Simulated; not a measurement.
# WS2 monolayer (1T): phonon inputs changed

Aim: a phonon run on WS2 monolayer (1T) at the usual settings, then tests of other inputs against it.

Main program and level: unnamed code; DFT PBEsol, scalar-relativistic, plane waves, PAW; PAW set soft_1.

## Step 1: Set-up

The cell holds 3 atoms: 1 W and 2 S. Cell: a = 3.145 Å, b = 3.145 Å, c = 29.504 Å, α = 90.0°, β = 90.0°, γ = 120.0°. It derives from WS2. Vacuum lies along c.

## Step 2: Zone-centre response

The cell comes from relaxations at this level that are not shown. The zone centre comes first: it holds the modes that light can see, as far as symmetry allows. No field response is asked, since the mesh shows no gap.

input.yaml reads:

```yaml
crystal:
  lattice:
    - [3.1452997703, 0.0, 0.0]
    - [-1.5726498852, 2.7239095036, 0.0]
    - [0.0, 0.0, 29.504]
  atoms:
    - { symbol: W, position: [0.0, 0.0, 0.3389370933] }
    - { symbol: S, position: [0.3333333333, 0.6666666667, 0.392828632] }
    - { symbol: S, position: [0.6666666667, 0.3333333333, 0.2850455545] }
  periodic: [true, true, false]
kpoints:
  mp_grid: { grid: [18, 18, 1] }
hamiltonian:
  xc: pbesol
  pseudopotentials: { kind: paw, paw: { folder: soft_1 }, xc_functional: pbe }
scf:
  occupations: { method: methfessel_paxton, width: 0.2 }
output:
  eigenvalues: true
phonons:
  method: dfpt
```

Started as:

```bash
> dft run input.yaml --threads 4 --pin off --max-ram 16384MiB --backend cpu --events-out ev --progress --plain --runs-dir out
```

Numbers of over 12 decimals in the logs are rounded to 6 here.

What it wrote:

```text
Warning: crystal.symmetry: narrowed to the stabiliser of the run's FFT grids — unitary ops 12 → 6. A phonons.method: dfpt run fills in the rows of the dynamical matrix that it does not solve by its symmetry operations, which is exact only for operations that map its FFT grids onto themselves: filled in by any other, the frequencies could depend on the order in which like atoms are typed, or, by more than the grids' own error, on where the crystal sits among the grids' points. Excluded: 6 operations. The run can therefore solve more perturbations, solve them on more k-points, or both, and cost more. [rest of the remark cut]
Engine: dft, aarch64-unknown-linux-gnu
Pseudopotentials: kind: paw
Pseudopotential: W, paw, valence charge 14, recommended cutoff 420 eV (normal), soft_1/W.paw
Pseudopotential: S, paw, valence charge 6, recommended cutoff 420 eV (normal), soft_1/S.paw
Functional definition: PBEsol
  exchange = pbesol_x
  correlation = pbesol_c
Crystal: 3 atoms, lattice volume = 252.776 Å³
Basis set: ecut = 420 eV, 4923 PW (Γ), exchange–correlation on 48×48×400 points (8 copies of the dense FFT grid, shifted against one another)
Bands: 17, of which v1, the nominal top of the filled ones, is band 13 counted from 1 (12 counted from 0)
Symmetry: 12 space group operations
k-points: 91 of 324 (irreducible under 2 space group operations, time reversal used)
Non-local potential: W, projectors of the file, l = 0: 3, l = 1: 2, l = 2: 2, l = 3: 1
Non-local potential: S, projectors of the file, l = 0: 2, l = 1: 2, l = 2: 1
PAW form: soft (Blöchl's): semilocal exchange-correlation on the pseudo side does not see the compensation charge
PAW frozen core: W, regenerated for the run's functional, and the local potential with it (the file was generated under x = pbe(κ = 0.804, μ = 0.219515), c = pbe(β = 0.066725))
PAW frozen core: S, regenerated for the run's functional, and the local potential with it (the file was generated under x = pbe(κ = 0.804, μ = 0.219515), c = pbe(β = 0.066725))
PAW one-centre angular grid: W, 590 points (default); XC on 64 Gauss nodes
PAW one-centre angular grid: S, 110 points (default); XC on 64 Gauss nodes
Initial density: superposition of atomic densities (neutral atoms: chi_scale 0, normalization atom)
Initial wavefunctions: pseudopotential atomic-orbital guess
Functional: x = pbesol(κ = 0.804, μ = 0.123457), c = pbesol(β = 0.046)
SCF iter   1: F=—  HF=-12029.580293 eV  |F-HF|=—  |Δ(HF+E_count)|=         —  Δρ=2.03e-2  dr2=1.22e0  ethr=3.10e-3  ⟨swp⟩=16.8  Hψ=17268  notcnv=0
preconditioner: auto → LDOS  [insulator: Δε(μ)=0.177 eV  Ē_g=8.916 eV  σ=0.200 eV  W_gap=0.57  n_scr=16 (ndim 8)  ℏωp=9.9 eV  f_vac=0.755  D(μ)=0.93/eV (n_scr^D=6)  ε∞_Penn≈2.2  β→1.0]
SCF iter   2: F=—  HF=-12029.368786 eV  |F-HF|=—  |Δ(HF+E_count)|=   2.12e-1  S|Δr|=    0.00e0  Δρ=1.14e-2  dr2=6.57e-1  ethr=3.10e-3  ⟨swp⟩=4.9  Hψ=5676  notcnv=0
SCF iter   3: F=—  HF=-12029.160967 eV  |F-HF|=—  |Δ(HF+E_count)|=   2.08e-1  S|Δr|=    0.00e0  Δρ=2.01e-3  dr2=1.57e-2  ethr=2.53e-3  ⟨swp⟩=3.5  Hψ=3948  notcnv=0
SCF iter   4: F=—  HF=-12029.159544 eV  |F-HF|=—  |Δ(HF+E_count)|=   1.42e-3  S|Δr|=    0.00e0  Δρ=7.00e-4  dr2=1.60e-3  ethr=6.03e-5  ⟨swp⟩=3.4  Hψ=3823  notcnv=0
SCF iter   5: F=—  HF=-12029.159154 eV  |F-HF|=—  |Δ(HF+E_count)|=   3.90e-4  S|Δr|=    0.00e0  Δρ=1.71e-4  dr2=3.35e-5  ethr=6.15e-6  ⟨swp⟩=3.7  Hψ=3654  notcnv=0
SCF iter   6: F=—  HF=-12029.159178 eV  |F-HF|=—  |Δ(HF+E_count)|=   2.39e-5  S|Δr|=    0.00e0  Δρ=2.84e-5  dr2=2.81e-6  ethr=1.29e-7  ⟨swp⟩=3.7  Hψ=3836  notcnv=0
SCF iter   7: F=—  HF=-12029.159064 eV  |F-HF|=—  |Δ(HF+E_count)|=   1.13e-4  S|Δr|=    0.00e0  Δρ=6.76e-6  dr2=8.77e-8  ethr=1.08e-8  ⟨swp⟩=3.7  Hψ=3351  notcnv=0
SCF iter   8: F=—  HF=-12029.159065 eV  |F-HF|=—  |Δ(HF+E_count)|=   1.69e-7  S|Δr|=    0.00e0  Δρ=1.47e-6  dr2=4.79e-9  ethr=3.37e-10  ⟨swp⟩=3.3  Hψ=3526  notcnv=0
SCF iter   9: F=—  HF=-12029.159065 eV  |F-HF|=—  |Δ(HF+E_count)|=   8.99e-9  S|Δr|=    0.00e0  Δρ=5.66e-7  dr2=5.88e-10  ethr=1.84e-11  ⟨swp⟩=3.7  Hψ=3893  notcnv=0
SCF iter  10: F=—  HF=-12029.159065 eV  |F-HF|=—  |Δ(HF+E_count)|=  4.67e-10  S|Δr|=    0.00e0  Δρ=1.27e-7  dr2=3.12e-11  ethr=2.26e-12  ⟨swp⟩=3.7  Hψ=3715  notcnv=0
SCF iter  11: F=-12029.159065 eV  HF=-12029.159065 eV  |F-HF|=7.28e-12  |Δ(HF+E_count)|=  4.37e-11  S|Δr|=    0.00e0  Δρ=8.35e-9  dr2=1.74e-13  ethr=1.00e-12  ⟨swp⟩=15.9  Hψ=13864  notcnv=0
SCF 1 converged in 11 iterations: F = -12029.159065 eV  dr2 = 1.74e-13
  greatest PAW one-centre occupation: 0.999 electrons in one spin orbital (limit 2), on the W atom at site 0 (counted from 0), in its partial waves of l = 0
DFPT response loops at Γ: preconditioner auto → none (partly filled bands, converged f_vac=0.761); β = 0.50; Broyden in place of MSR1
SCF converged after 11 iterations
Stability not checked: this state was not tested for a lower state beside it, because cold or Methfessel-Paxton smearing, or corrected tetrahedra, fill the levels in a way that the test cannot read (fill_not_monotonic; see scf.lower_state_search)
Free energy (F): -12029.159065 eV
Harris-Foulkes:  -12029.159065 eV  (|F-HF|=7.28e-12)
Internal energy: -12029.162084 eV  (E = F + TS)
E sigma→0 (E₀):  -12029.159819 eV
Entropy (-TS):   0.003020 eV (1.007 meV/atom)
Fermi energy:    -4.888024 eV
Step filling:    the computed levels leave a gap of 0.0070 eV = 0.0 smearing widths at the electron count; against every level under it full and every level over it empty, smearing changes F+E_penalty+E_count by +0.582 meV and its σ→0 estimate by -0.173 meV
--- Per-component energies (eV) ---
  E_band       = -623.908068
  E_kinetic    = 634.404448
  E_local      = -43856.252633  (includes V_loc(G=0)·N_el)
  E_nonlocal   = 46.946364
  E_hartree    = 21565.584057
  E_xc         = -442.162808
  E_vxc        = -396.598279  (∫ρ·V_xc dr)
  E_paw        = -9635.721150  (= ΣΔE_a)
  E_vpaw       = -183.576277  (= ΣTr[D̂ρ^β])
  E_aug_tail   = 0.000156  (compensation charges beyond the density's cutoff)
  E_ewald      = 19657.693726
  E_core_change = 0.345757  (= ΣΔE_core)
  E_smearing   = 0.003020  (= −TS)
  E_closure    = 0.000000  (closes the sum)
  Σ components = -12029.159065   (vs F -12029.159065, Δ=0.00e0)
--- Band table (eV; the first three rows and the last of 91) ---
  k-point 0: bands = [... 9 lower, -8.2893, -5.9975, -5.6835, -5.6835, -5.2435, -5.2435, -1.3841, -1.3841]
  k-point 1: bands = [... 9 lower, -8.0586, -6.2536, -6.0143, -5.9159, -5.0053, -4.9187, -1.5760, -1.4082]
  k-point 2: bands = [... 9 lower, -7.7866, -7.0456, -6.4513, -5.9838, -4.7734, -4.5001, -1.9564, -1.4503]
  k-point 90: bands = [... 9 lower, -9.4931, -9.3849, -8.2914, -5.0989, -4.5523, -2.5476, -2.3669, -0.1923]
--- Phonons (Γ-DFPT): 6 representative perturbations + reference, on 91 of 324 k-points (Σ response iterations 31) ---
  ASR residual: 2.138e-5 → 0.000e0 eV/Å²; symmetrization residual: 2.078e-5 eV/Å²
  The last average, over the group as it would stand without the narrowing to the FFT grids, took up to 2.696e-6 eV/Å² of the zone centre's force constants
  ASR residual per site (eV/Å²): 6.27e-6 1.25e-5 2.14e-5
  Γ frequencies (cm⁻¹): 0.00 0.00 0.00 225.84 225.84 276.00 276.00 371.30 383.39
  non-analytic LO–TO correction: not included (Born effective charges unavailable; polar crystals: no LO–TO splitting at Γ)
```

It took 83 s on 4 threads of Arm Neoverse V1, shared host; peak memory 1.5 GiB; 5.3 min of CPU time.

In the SCF lines HF is the Harris–Foulkes energy and dr2 the Hartree energy of the density residual, in eV; the loop may stop once dr2 is under the threshold and the program's other checks hold. Hψ counts applications of the Hamiltonian.

This step gave:

- gap on the k-mesh: 0 eV
- sum-rule residual before enforcement: 2.14e-5 eV/Å²
- point group: -3m
- area per atom: 2.856 Å²
- highest optical mode at the zone centre (no LO-TO term): 383.4 cm⁻¹
- lowest optical zone-centre mode: 225.8 cm⁻¹

Patterns of degenerate modes are one choice out of their space. Modes at Γ, with each element's share of the kinetic energy:

```
mode  frequency (cm⁻¹)  symmetry  W %  S %
   1               0.0  acoustic   74   26
   2               0.0  acoustic   74   26
   3               0.0  acoustic   74   26
   4             225.8        Eu   26   74
   5             225.8        Eu   26   74
   6             276.0        Eg    0  100
   7             276.0        Eg    0  100
   8             371.3       A1g    0  100
   9             383.4       A2u   26   74
```

Displacements in mode 5 (225.8 cm⁻¹), the largest set to 1:
```
W1   0.00 -0.35  0.00
S2   0.00  1.00  0.00
S3   0.00  1.00  0.00
```

Displacements in mode 9 (383.4 cm⁻¹), the largest set to 1:
```
W1   0.00  0.00 -0.35
S2   0.00  0.00  1.00
S3   0.00  0.00  1.00
```

Before it was imposed, the acoustic sum rule was missed by 2.1e-5 eV/Å². Small misses are needed for a sound result but don't prove that mesh and cutoff are converged. The lowest optical mode is real, 226 cm⁻¹.

## Step 3: The dispersion

Stability and thermal properties need the whole zone. Linear response on a 6×6×1 q mesh gives force constants as far as a supercell of that size would.

Changes to input.yaml since step 2:

```diff
@@ -21 +21,10 @@
   method: dfpt
+  qmesh: [6, 6, 1]
+  temperatures: { t_max: 1000, t_step: 50 }
+  qpath:
+    path:
+      - [0.0, 0.0, 0.0]
+      - [0.5, 0.0, 0.0]
+      - [0.33333333, 0.33333333, 0.0]
+      - [0.0, 0.0, 0.0]
+    npoints: 10
```

What it wrote:

```text
[...]
Crystal: 3 atoms, lattice volume = 252.776 Å³
Basis set: ecut = 420 eV, 4923 PW (Γ), exchange–correlation on 48×48×400 points (8 copies of the dense FFT grid, shifted against one another)
Bands: 17, of which v1, the nominal top of the filled ones, is band 13 counted from 1 (12 counted from 0)
Symmetry: 12 space group operations
k-points: 37 of 324 (irreducible under 6 space group operations, time reversal used)
[...]
SCF iter   1: F=—  HF=-12029.580221 eV  |F-HF|=—  |Δ(HF+E_count)|=         —  Δρ=2.03e-2  dr2=1.22e0  ethr=3.10e-3  ⟨swp⟩=16.5  Hψ=6941  notcnv=0
[...]
SCF iter  11: F=-12029.159065 eV  HF=-12029.159065 eV  |F-HF|=3.64e-12  |Δ(HF+E_count)|=  6.18e-11  S|Δr|=    0.00e0  Δρ=7.52e-9  dr2=1.34e-13  ethr=1.00e-12  ⟨swp⟩=15.2  Hψ=5490  notcnv=0
SCF 1 converged in 11 iterations: F = -12029.159065 eV  dr2 = 1.34e-13
[...]
phonons: the bands overlap, so this run is a metal and interpolates without the dipole-dipole term. If the crystal is really an insulator or semiconductor, its LO-TO splitting is missing
NSCF: frozen V_eff on 37 k-points
[...]
DFPT response loops at q = (0, 0, 0) (fractional): preconditioner auto → none (partly filled bands, converged f_vac=0.761); β = 0.50; Broyden in place of MSR1
[...]
SCF converged after 11 iterations
[...]
Free energy (F): -12029.159065 eV
[...]
Internal energy: -12029.162084 eV  (E = F + TS)
E sigma→0 (E₀):  -12029.159819 eV
Entropy (-TS):   0.003020 eV (1.007 meV/atom)
Fermi energy:    -4.888024 eV
[...]
--- Band table (eV; the first three rows and the last of 37) ---
  k-point 0: bands = [... 9 lower, -8.2893, -5.9975, -5.6835, -5.6835, -5.2435, -5.2435, -1.3841, -1.3841]
  k-point 1: bands = [... 9 lower, -8.0586, -6.2536, -6.0143, -5.9159, -5.0053, -4.9187, -1.5760, -1.4082]
  k-point 2: bands = [... 9 lower, -7.7866, -7.0456, -6.4513, -5.9838, -4.7734, -4.5001, -1.9564, -1.4503]
  k-point 36: bands = [... 9 lower, -9.1335, -9.1335, -9.0807, -4.2888, -4.2888, -3.8400, -1.1442, -1.1442]
--- Phonons (Γ-DFPT): 6 representative perturbations + reference (Σ response iterations 27) ---
  ASR residual: 1.691e-5 → 0.000e0 eV/Å²; symmetrization residual: 8.723e-6 eV/Å²
[...]
ASR residual per site (eV/Å²): 1.08e-5 1.67e-5 1.69e-5
  Γ frequencies (cm⁻¹): 0.00 0.00 0.00 225.84 225.84 276.00 276.00 371.30 383.39
--- Phonons (arbitrary-q DFPT): 7 irreducible q on the 6×6×1 mesh ---
  q = [0.0000, 0.0000, 0.0000] (star 1, of the zone-centre solve; hermiticity 6.79e-7, symmetrization 2.14e-11, taken by the last average 9.46e-9): -0.00 0.00 0.00 225.84 225.84 276.00 276.00 371.30 383.39
  q = [0.0000, 0.1667, 0.0000] (star 6, 9 solved perturbations on 171 of 324 k-point pairs; hermiticity 4.74e-7, symmetrization 2.34e-10, taken by the last average 1.06e-7): 36.23 58.37 77.61 246.77 269.26 289.28 300.13 371.72 385.60
[...]
q = [0.1667, 0.1667, 0.0000] (star 6, 6 solved perturbations in 1485 linear systems a pass and spin channel, the states on 324 of 324 k-point pairs; hermiticity 5.28e-7, symmetrization 2.66e-10, taken by the last average 1.37e-7): 78.03 88.05 89.87 261.83 287.98 303.87 329.06 363.09 369.10
[...]
sum rule: each row above includes the acoustic sum rule's correction from the zone centre's row sums; it moved no ω² by more than (0.38 cm⁻¹)²
  mesh force constants: q→R imaginary residual 3.10e-18; ASR residual 1.691e-5 → 0.000e0 eV/Å²; symmetrization residual 5.329e-15 eV/Å²
  interpolated dispersion: 31 rows × 9 modes
  density of states and harmonic sums: on the 24×24×1 q-mesh, interpolated from the force constants of a 6×6×1 supercell (no non-analytic term)
  largest difference from the sums on the solved wave vectors: F 1.86e-2 eV, S 2.22e-5 and C_V 3.59e-6 eV/K
  zero-point energy: 0.131168 eV/cell   skipped modes (ω ≤ 0): 47, of them read as no rigid motion or as one in doubt: 44 (7.309e-1 modes/cell left out, lowest -212.02 cm⁻¹)   left out of the sums: 8.18e-2 of the cell's modes: C_V's classical limit lies that fraction below 3 k_B per atom; for a crystal, a wire or a layer, F and S can be off by more, and a phonons.interpolated_qmesh denser along its periods is the remedy for the sampling
```

Wall time 22 min (4 threads); peak memory 3.1 GiB; 86 min of CPU time.

Numbers from this step:

```
sum-rule residual before enforcement                    : 1.69e-5 eV/Å²
lowest frequency on the path                            : -212.0 cm⁻¹
highest frequency on the path or at a solved wavevector : 386.9 cm⁻¹
lowest mode on the q mesh (acoustic modes at Γ apart)   : -212.0 cm⁻¹
```

Frequencies (cm⁻¹) solved at each irreducible wavevector; negative means imaginary. Frequencies by wavevector, by row:

```
q in reciprocal lattice units  star  mode 1  mode 2  mode 3  mode 4  mode 5  mode 6  mode 7  mode 8  mode 9
                        0 0 0     1       0       0       0   225.8   225.8     276     276   371.3   383.4
                   0 0.1667 0     6    36.2    58.4    77.6   246.8   269.3   289.3   300.1   371.7   385.6
                   0 0.3333 0     6   -41.8    88.2    94.5   270.6   298.6   315.2   337.3   359.5   375.2
                     0 -0.5 0     3    -212    56.1   117.2   281.8   298.9   325.7   342.1   359.9   373.5
              0.1667 0.1667 0     6      78      88    89.9   261.8     288   303.9   329.1   363.1   369.1
              0.1667 0.3333 0    12  -157.7    54.9   111.6   286.5   303.5   323.9   345.9   350.7   364.6
              0.3333 0.3333 0     2  -152.5  -152.5   114.9   309.2   315.5   315.5   339.9   344.2   344.2
```

Symmetry leaves 7 wavevectors to solve. The lowest mode among them, the acoustic zeros apart, lies at q = (0, -0.5, 0) and is imaginary, 212.0i cm⁻¹, so the energy falls along it.

(Part 1 of 2 ends here.)

[Logs are printed without paths, hosts, clocks, repeated set-up lines and the standing remarks that a program may print on its own settings, such as how far it seeks lower states.]

[Hosts, paths, dates, database ids (printed as entryN), source tags and the programs' standing remarks are cut or masked in the printed files.]
